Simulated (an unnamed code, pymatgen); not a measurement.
# Simulating diffraction from LaInSi3

Aim: the powder lines of LaInSi3, from the structure by a short script. A made-up structure: cell and coordinates come from a PBE relaxation of a made-up starting structure.

Library: pymatgen 2026.9.24; kinematic powder neutron diffraction, constant wavelength, bound coherent scattering lengths of natural elements, Lorentz factor 1/(sin² θ cos θ), nuclear scattering alone.

## Run 1: neutrons of λ = 1.494 Å (absorption by In left out)

Contents of POSCAR:

```
sample
1.0
    4.8528621400     0.0000000000     0.0000000000
    0.0000000000     4.8528621400     0.0000000000
    0.0000000000     0.0000000000     9.2320637900
La In Si
2 2 6
Direct
0.50000000 0.50000000 0.10540000
0.00000000 0.00000000 0.60540000
0.00000000 0.00000000 0.22759000
0.50000000 0.50000000 0.72759000
0.50000000 0.50000000 0.43987000
0.00000000 0.50000000 0.36238000
0.50000000 0.00000000 0.36238000
0.00000000 0.00000000 0.93987000
0.50000000 0.00000000 0.86238000
0.00000000 0.50000000 0.86238000
```

run.py:

```python
from pymatgen.analysis.diffraction.neutron import NDCalculator
from pymatgen.core import Structure

s = Structure.from_file("POSCAR")
print(s.composition.formula, "|", len(s), "sites | density %.3f g/cm^3" % s.density)
calc = NDCalculator(wavelength=1.494)
pat = calc.get_pattern(s, two_theta_range=(5, 60))
print("2theta      d       I   hkl x multiplicity")
for tt, d, i, hkls in zip(pat.x, pat.d_hkls, pat.y, pat.hkls):
    if i >= 1:
        print("%7.3f %7.4f %7.2f  " % (tt, d, i) + " ".join("(" + " ".join(map(str, h["hkl"])) + ")x%d" % h["multiplicity"] for h in hkls))
```

```console
$ python run.py
```

```text
La2 In2 Si6 | 10 sites | density 5.163 g/cm^3
2theta      d       I   hkl x multiplicity
 18.626  4.6160    1.06  (0 0 2)x2
 20.029  4.2956   10.78  (1 0 1)x8
 25.147  3.4315   21.17  (1 1 0)x4
 31.477  2.7539   89.49  (1 1 2)x8
 33.409  2.5989   88.09  (1 0 3)x8
 35.861  2.4264  100.00  (2 0 0)x4
 37.768  2.3080    9.75  (0 0 4)x2
 41.413  2.1127    5.49  (2 1 1)x16
 45.916  1.9151    9.16  (1 1 4)x8
 49.819  1.7736   86.65  (2 1 3)x16
 51.299  1.7257   15.63  (1 0 5)x8
 51.619  1.7157   52.84  (2 2 0)x4
 53.063  1.6723   21.66  (2 0 4)x8
 55.916  1.5933    1.65  (3 0 1)x8
 58.088  1.5387    1.85  (0 0 6)x2
 58.257  1.5346    9.46  (3 1 0)x8
```

It took 1.4 s on 4 threads of Arm Neoverse V2 (shared host), peak memory 0.16 GiB.

16 lines are printed; the strongest is 200 at 35.86° (d = 2.426 Å).

**Reading.** The cell of run 1 is tetragonal, I4mm. All indices obey h+k+l=2n, so the lattice is body-centred (I). The space group sets no further condition on zones or rows. Absences alone leave I4, I-4, I4/m, I422, I4mm, I-4m2, I-42m and I4/mmm; intensities must choose among them.

[Logs are printed without paths, hosts, clocks, repeated set-up lines and the standing remarks that a program may print on its own settings, such as how far it seeks lower states.]

[A formula made up here can match a known compound.]
